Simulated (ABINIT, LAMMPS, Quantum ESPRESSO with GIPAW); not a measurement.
# Ge3Si11O28: from melt to NMR spectrum

Wanted: shifts and quadrupolar couplings for each kind of site, and the spectra that follow. The system is an amorphous germanium-doped silica of 42 atoms, Ge3Si11O28.

**1. Making the glass**

A disordered network takes many picoseconds of dynamics to form, which is cheap only with a classical potential.

11 SiO2 and 3 GeO2 are placed at random in a cube, melted at 4000 K and cooled at 20 K/ps under a pair potential with partial charges, then annealed from 600 K and put through a short minimisation. The parameters are a working set for making starting structures, not a validated force field for this composition.

The input, glass.data:

```
glass

42 atoms
3 atom types

0 8.5997 xlo xhi
0 8.5997 ylo yhi
0 8.5997 zlo zhi

Masses

1 28.085 # Si
2 72.630 # Ge
3 15.999 # O

Atoms # charge

1 1 2.4000 6.7634 4.6081 4.2161
2 1 2.4000 0.3884 3.1544 6.3755
3 1 2.4000 1.7920 0.5166 0.7670
4 1 2.4000 6.9599 3.9167 0.6255
5 1 2.4000 5.7426 6.2050 5.8602
6 1 2.4000 2.2018 3.1748 1.3126
7 1 2.4000 4.3654 1.9075 1.2481
8 1 2.4000 3.6027 7.0593 5.3368
9 1 2.4000 1.3558 1.3374 4.3507
10 1 2.4000 6.1537 6.5929 1.8163
11 1 2.4000 1.2339 1.5960 7.5633
12 2 2.4000 0.1858 5.9419 1.3026
13 2 2.4000 2.9160 2.8679 4.4645
14 2 2.4000 6.4828 1.7323 8.1008
15 3 -1.2000 5.9909 8.0561 6.1761
16 3 -1.2000 1.0635 8.4483 6.4520
17 3 -1.2000 4.4728 0.1915 7.6535
18 3 -1.2000 3.6496 6.8696 7.6079
19 3 -1.2000 5.2078 2.0515 3.1378
20 3 -1.2000 4.1204 2.4995 8.0357
21 3 -1.2000 2.8066 7.6181 3.3893
22 3 -1.2000 6.5316 2.4253 5.8494
23 3 -1.2000 7.9550 1.9908 1.0344
24 3 -1.2000 3.1854 4.7758 7.9770
[... 15 lines left out ...]
40 3 -1.2000 4.3473 4.0212 0.9317
41 3 -1.2000 5.2822 5.6805 8.4143
42 3 -1.2000 5.6611 8.1565 0.5597
```

The input, in.glass:

```
units metal
atom_style charge
boundary p p p
read_data glass.data
pair_style hybrid/overlay coul/dsf 0.25 8.0 pedone 5.5
pair_coeff * * coul/dsf
pair_coeff 1 1 pedone 0 1 1 20 # Si-Si
pair_coeff 1 2 pedone 0 1 1 20 # Si-Ge
pair_coeff 1 3 pedone 0.340554 2.0067 2.1 1 # Si-O
pair_coeff 2 2 pedone 0 1 1 20 # Ge-Ge
pair_coeff 2 3 pedone 0.158118 2.29423 2.261313 5 # Ge-O
pair_coeff 3 3 pedone 0.042395 1.379316 3.618701 22 # O-O
neigh_modify every 1 delay 0 check yes one 4000
minimize 1e-6 1e-6 300 3000
reset_timestep 0
timestep 0.001
velocity all create 4000 5227 mom yes rot yes
thermo_style custom step temp pe press vol density
thermo 5000
fix 1 all nvt temp 4000 4000 0.1
run 20000
unfix 1
timestep 0.002
thermo 7708
dump 1 all custom 18500 quench.dump id type xs ys zs
dump_modify 1 sort id
fix 2 all nvt temp 4000 300 0.1
run 92500
unfix 2
undump 1
thermo 2500
fix 3 all npt temp 600 300 0.1 iso 1.0 1.0 1.0
run 15000
unfix 3
fix 4 all box/relax iso 0.0
minimize 1e-10 1e-8 2000 20000
write_dump all custom final.dump id type xs ys zs modify sort id
```

On the command line:

```bash
lmp -in in.glass -log none -nocite
```

Output:

```text
LAMMPS
  orthogonal box = (0 0 0) to (8.5997 8.5997 8.5997)
  42 atoms
   Step          Temp          E_pair         E_mol          TotEng         Press
         0   0             -341.63504      0             -341.63504      83363.264
       142   0             -731.44149      0             -731.44149     -46964.849
142 steps with 42 atoms
Minimization stats:
  Stopping criterion = linesearch alpha is zero
  Energy initial, next-to-last, final =
      -341.63504090477  -731.441489087963  -731.441489087963
   Step          Temp          PotEng         Press          Volume        Density
         0   4000          -731.44149     -11362.58       635.98944      2.5451497
      5000   4168.1501     -702.01835     -19386.026      635.98944      2.5451497
     10000   4052.5628     -705.1911      -16541.326      635.98944      2.5451497
     15000   4321.8217     -701.04503     -7209.8459      635.98944      2.5451497
     20000   3881.1265     -701.97151     -28310.821      635.98944      2.5451497
20000 steps with 42 atoms
   Step          Temp          PotEng         Press          Volume        Density
     20000   3881.1265     -701.97151     -28310.821      635.98944      2.5451497
     23124   3795.024      -704.3323      -18814.518      635.98944      2.5451497
     30832   3823.9881     -708.75633     -41923.91       635.98944      2.5451497
     38540   3482.2364     -715.03177     -15805.208      635.98944      2.5451497
     46248   2332.6961     -714.6933      -15501.171      635.98944      2.5451497
     53956   2045.142      -717.46561     -58958.775      635.98944      2.5451497
     61664   1835.7196     -717.64112     -47393.158      635.98944      2.5451497
     69372   2188.5297     -723.03042     -31243.243      635.98944      2.5451497
     77080   1740.9989     -723.38004     -43781.256      635.98944      2.5451497
     84788   1149.8281     -726.51156     -32936.422      635.98944      2.5451497
     92496   1047.0832     -728.34542     -31220.872      635.98944      2.5451497
    100204   987.4787      -730.32571     -37587.901      635.98944      2.5451497
    107912   440.04601     -731.22575     -39331.444      635.98944      2.5451497
    112500   316.63341     -732.71541     -60371.808      635.98944      2.5451497
92500 steps with 42 atoms
   Step          Temp          PotEng         Press          Volume        Density
    112500   316.63341     -732.71541     -60371.808      635.98944      2.5451497
    115000   504.96112     -732.94357     -15191.714      584.90547      2.7674358
    117500   480.47979     -733.12934      12035.188      564.83493      2.8657724
    120000   407.15539     -732.85964     -21278.143      582.06515      2.7809402
    122500   414.76972     -733.81074      17992.575      566.1093       2.8593212
    125000   287.22765     -733.77737      18274.532      557.61986      2.9028528
    127500   317.04607     -734.51499     -7570.2765      568.44686      2.8475632
15000 steps with 42 atoms
WARNING: Energy due to 1 extra global DOFs will be included in minimizer energies
   Step          Temp          PotEng         Press          Volume        Density
    127500   317.04607     -734.51499     -7570.2765      568.44686      2.8475632
    127554   317.04607     -735.29226      3358.133       564.37384      2.8681137
54 steps with 42 atoms
Minimization stats:
  Stopping criterion = energy tolerance
  Energy initial, next-to-last, final =
     -734.514994141745  -735.292259851989  -735.292259881705
```

**2. DFT relaxation**

Shieldings move by ppm for hundredths of an ångström, so the atoms must first be relaxed by DFT. Cell and atoms are free.

This step: DFT, PBE, plane-wave PAW (pslibrary 1.0.0 recipes), relaxation (Quantum ESPRESSO with GIPAW 8.0dev (patched build)).

The input, relax.in:

```
&control
  calculation = 'vc-relax'
  prefix = 'x'
  outdir = './tmp/'
  pseudo_dir = './'
  nstep = 90
  forc_conv_thr = 0.00194477
  etot_conv_thr = 2.0d-04
/
&system
  ibrav = 0
  nat = 42
  ntyp = 3
  ecutwfc = 50
  ecutrho = 330
  nbnd = 133
  nosym = .true.
/
&electrons
  conv_thr = 1.0d-06
  mixing_beta = 0.6
  electron_maxstep = 100
/
&ions
/
&cell
  press_conv_thr = 3
/
ATOMIC_SPECIES
  Ge 72.630 Ge.pbe-dn-kjpaw_psl.1.0.0-gipaw.UPF
  Si 28.085 Si.pbe-n-kjpaw_psl.1.0.0-gipaw.UPF
  O 15.999 O.pbe-n-kjpaw_psl.1.0.0-gipaw.UPF
CELL_PARAMETERS angstrom
  8.26397429 0.00000000 0.00000000
  0.00000000 8.26397429 0.00000000
  0.00000000 0.00000000 8.26397429
ATOMIC_POSITIONS crystal
  Ge 0.33174500 0.48159200 0.17167400
  Ge 0.51817400 0.54330100 0.81848400
  Ge 0.91065600 0.05692800 0.80627300
  Si 0.38838900 0.20451200 0.64347900
  Si 0.88551800 0.82819100 0.21502200
  Si 0.07915700 0.74745600 0.67800700
  Si 0.89567100 0.58459400 0.93751300
  Si 0.86356800 0.56388500 0.47098000
  Si 0.53048800 0.92936800 0.84233400
  Si 0.01038100 0.27265000 0.12626400
  Si 0.03620700 0.25757300 0.49963600
  Si 0.54796400 0.00070600 0.21296900
  Si 0.58553600 0.30806900 0.38320800
  Si 0.23319900 0.81992200 0.33255400
  O 0.73065600 0.53785100 0.84298200
  O 0.24932100 0.66180400 0.22329400
  O 0.21718300 0.20377900 0.54550700
  O 0.39206100 0.92975400 0.31592400
  O 0.05788900 0.91632100 0.75825900
  O 0.87820500 0.76304000 0.02514900
  O 0.19701800 0.32921300 0.13175700
  O 0.88551200 0.71714000 0.59345700
  O 0.44617500 0.51299600 0.00740900
  O 0.86121000 0.66066200 0.30868200
  O 0.96801000 0.14542700 0.98690100
  O 0.19649900 0.76550100 0.52395000
  O 0.06195700 0.89197500 0.26758000
  O 0.53511900 0.17933600 0.51576000
  O 0.49930100 0.74769100 0.78651400
  O 0.42639300 0.38691100 0.71226000
  O 0.57959900 0.19428400 0.22112300
  O 0.97657700 0.22349300 0.31312300
  O 0.72761300 0.93268300 0.25559500
  O 0.50598100 0.93401900 0.03659600
  O 0.72775400 0.42282500 0.45919400
  O 0.05642800 0.60624000 0.82076000
  O 0.92292300 0.44224300 0.06611400
  O 0.02676900 0.45767900 0.49848900
  O 0.44699400 0.43540300 0.33704000
  O 0.40809900 0.06170100 0.76832000
  O 0.71244000 0.99930800 0.81081900
  O 0.93249700 0.18579400 0.64185000
K_POINTS gamma
```

On the command line:

```bash
mpirun -np 8 pw.x -in relax.in > relax.out
```

Output:

```text
gamma-point specific algorithms are used

     bravais-lattice index     =            0
     lattice parameter (alat)  =      15.6166  a.u.
     unit-cell volume          =    3808.5834 (a.u.)^3
     number of atoms/cell      =           42
     number of atomic types    =            3
     number of electrons       =       254.00
     number of Kohn-Sham states=          133
     kinetic-energy cutoff     =      50.0000  Ry
     charge density cutoff     =     330.0000  Ry
     scf convergence threshold =      1.0E-06
     mixing beta               =       0.6000
     number of iterations used =            8  plain     mixing
     energy convergence thresh.=      2.0E-04
     force convergence thresh. =      1.9E-03
     press convergence thresh. =      3.0E+00
     Exchange-correlation= SLA-PW-PBX-PBC
                           (   1   4   3   4   0   0   0)
     nstep                     =           90

     celldm(1)=  15.616648  celldm(2)=   0.000000  celldm(3)=   0.000000
     celldm(4)=   0.000000  celldm(5)=   0.000000  celldm(6)=   0.000000

     crystal axes: (cart. coord. in units of alat)
               a(1) = (   1.000000   0.000000   0.000000 )
               a(2) = (   0.000000   1.000000   0.000000 )
               a(3) = (   0.000000   0.000000   1.000000 )

     reciprocal axes: (cart. coord. in units 2 pi/alat)
               b(1) = (  1.000000  0.000000  0.000000 )
               b(2) = (  0.000000  1.000000  0.000000 )
               b(3) = (  0.000000  0.000000  1.000000 )
[...]
atomic species   valence    mass     pseudopotential
     Ge               14.00    72.63000     Ge( 1.00)
     Si                4.00    28.08500     Si( 1.00)
     O                 6.00    15.99900     O ( 1.00)

     No symmetry found

   Cartesian axes

     site n.     atom                  positions (alat units)
         1        Ge     tau(   1) = (   0.3317450   0.4815920   0.1716740  )
         2        Ge     tau(   2) = (   0.5181740   0.5433010   0.8184840  )
         3        Ge     tau(   3) = (   0.9106560   0.0569280   0.8062730  )
         4        Si     tau(   4) = (   0.3883890   0.2045120   0.6434790  )
         5        Si     tau(   5) = (   0.8855180   0.8281910   0.2150220  )
         6        Si     tau(   6) = (   0.0791570   0.7474560   0.6780070  )
         7        Si     tau(   7) = (   0.8956710   0.5845940   0.9375130  )
         8        Si     tau(   8) = (   0.8635680   0.5638850   0.4709800  )
         9        Si     tau(   9) = (   0.5304880   0.9293680   0.8423340  )
        10        Si     tau(  10) = (   0.0103810   0.2726500   0.1262640  )
        11        Si     tau(  11) = (   0.0362070   0.2575730   0.4996360  )
        12        Si     tau(  12) = (   0.5479640   0.0007060   0.2129690  )
        13        Si     tau(  13) = (   0.5855360   0.3080690   0.3832080  )
        14        Si     tau(  14) = (   0.2331990   0.8199220   0.3325540  )
        15        O      tau(  15) = (   0.7306560   0.5378510   0.8429820  )
        16        O      tau(  16) = (   0.2493210   0.6618040   0.2232940  )
        17        O      tau(  17) = (   0.2171830   0.2037790   0.5455070  )
        18        O      tau(  18) = (   0.3920610   0.9297540   0.3159240  )
        19        O      tau(  19) = (   0.0578890   0.9163210   0.7582590  )
        20        O      tau(  20) = (   0.8782050   0.7630400   0.0251490  )
[...]
40        O      tau(  40) = (   0.4080990   0.0617010   0.7683200  )
        41        O      tau(  41) = (   0.7124400   0.9993080   0.8108190  )
        42        O      tau(  42) = (   0.9324970   0.1857940   0.6418500  )

     number of k points=     1
                       cart. coord. in units 2pi/alat
[...]
Dense  grid:   192726 G-vectors     FFT dimensions: (  96,  96,  96)

     Smooth grid:    90978 G-vectors     FFT dimensions: (  72,  72,  72)

     Check: negative core charge=   -0.000003

     Initial potential from superposition of free atoms

     starting charge     253.9915, renormalised to     254.0000
     Starting wfcs are  183 randomized atomic wfcs

     Self-consistent Calculation
[...]
[... 359 further iterations ...]
[...]
End of self-consistent calculation
     [one-electron energies left out]

     highest occupied, lowest unoccupied level (ev):     2.2885    6.4787
[...]
total all-electron energy =    -23192.550293 Ry
[...]
The total energy is the sum of the following terms:
[...]
one-center paw contrib.   =   -1009.67380227 Ry

     convergence has been achieved in  18 iterations

     Forces acting on atoms (cartesian axes, Ry/au):
[...]
Total force =     0.006915     Total SCF correction =     0.000135

     Computing stress (Cartesian axis) and pressure

          total   stress  (Ry/bohr**3)                   (kbar)     P=        0.11
   0.00000102   0.00000001   0.00000014            0.15        0.00        0.02
   0.00000001   0.00000265  -0.00000257            0.00        0.39       -0.38
   0.00000014  -0.00000257  -0.00000137            0.02       -0.38       -0.20

     Rough estimate of the error that the scf leaves in this stress (largest component):     0.05 kbar

     XML data file, charge density, pseudopotentials, collected wavefunctions

   JOB DONE.
```

It took 32 min on 8 MPI ranks of Arm Neoverse N1, shared host; peak memory 1.6 GiB; 4.3 h of CPU time.

Step by step (22 of 42):

```tsv
step	energy less that of the first step (eV)	largest force (eV/Å)	volume (Å³)
1	0.0000	4.9299	564.37
3	-1.7903	1.2013	586.04
5	-2.4631	1.1375	574.25
7	-2.6615	0.6844	570.95
9	-2.8536	0.4955	569.75
11	-2.9821	0.3744	569.72
13	-3.0884	0.3385	570.18
15	-3.1591	0.2581	570.35
17	-3.2079	0.2038	570.97
19	-3.2442	0.2042	572.16
21	-3.2754	0.1586	573.04
22	-3.2872	0.1405	573.25
24	-3.3034	0.1452	573.44
26	-3.3192	0.1290	574.50
28	-3.3304	0.0946	575.69
30	-3.3393	0.0944	576.31
32	-3.3466	0.0773	576.30
34	-3.3519	0.0871	576.00
36	-3.3583	0.0670	575.76
38	-3.3626	0.0623	575.59
40	-3.3664	0.0599	575.37
42	-3.3772	0.0482	575.24
```

```tsv
cell as run	before	after	change
a (Å)	8.264	8.236	-0.3 %
b (Å)	8.264	8.386	+1.5 %
c (Å)	8.264	8.368	+1.3 %
α (°)	90.00	91.03	+1.1 %
β (°)	90.00	92.70	+3.0 %
γ (°)	90.00	94.66	+5.2 %
volume (Å³/atom)	13.44	13.70	+1.9 %
```

The atoms that moved most (Å, as changes of fractional coordinates times the final cell):

```tsv
atom	dx	dy	dz	length
O23	0.504	0.316	0.444	0.743
O21	0.244	-0.004	-0.502	0.558
O42	-0.271	-0.054	-0.399	0.485
O30	-0.170	0.077	0.408	0.449
O32	0.275	0.077	-0.235	0.370
O39	-0.248	-0.206	0.155	0.358
O24	0.000	-0.269	-0.223	0.349
O28	-0.114	0.106	0.292	0.331
```

The last row is the closing SCF, with the plane waves laid anew for the final cell, so its energy isn't on the footing of the rows before.

(Part 1 of 2 ends here.)

[Banner, clock, file and message-heading lines were taken out of the pw.x and gipaw.x logs.]

[Logs are printed without paths, hosts, clocks, repeated set-up lines and the standing remarks that a program may print on its own settings, such as how far it seeks lower states.]

[Hosts, paths, dates, database ids (printed as entryN), source tags and the programs' standing remarks are cut or masked in the printed files.]

[Where a shifted k mesh is named, it is that of the shielding runs; field gradients and relaxations by the unnamed code can have run on the unshifted mesh.]
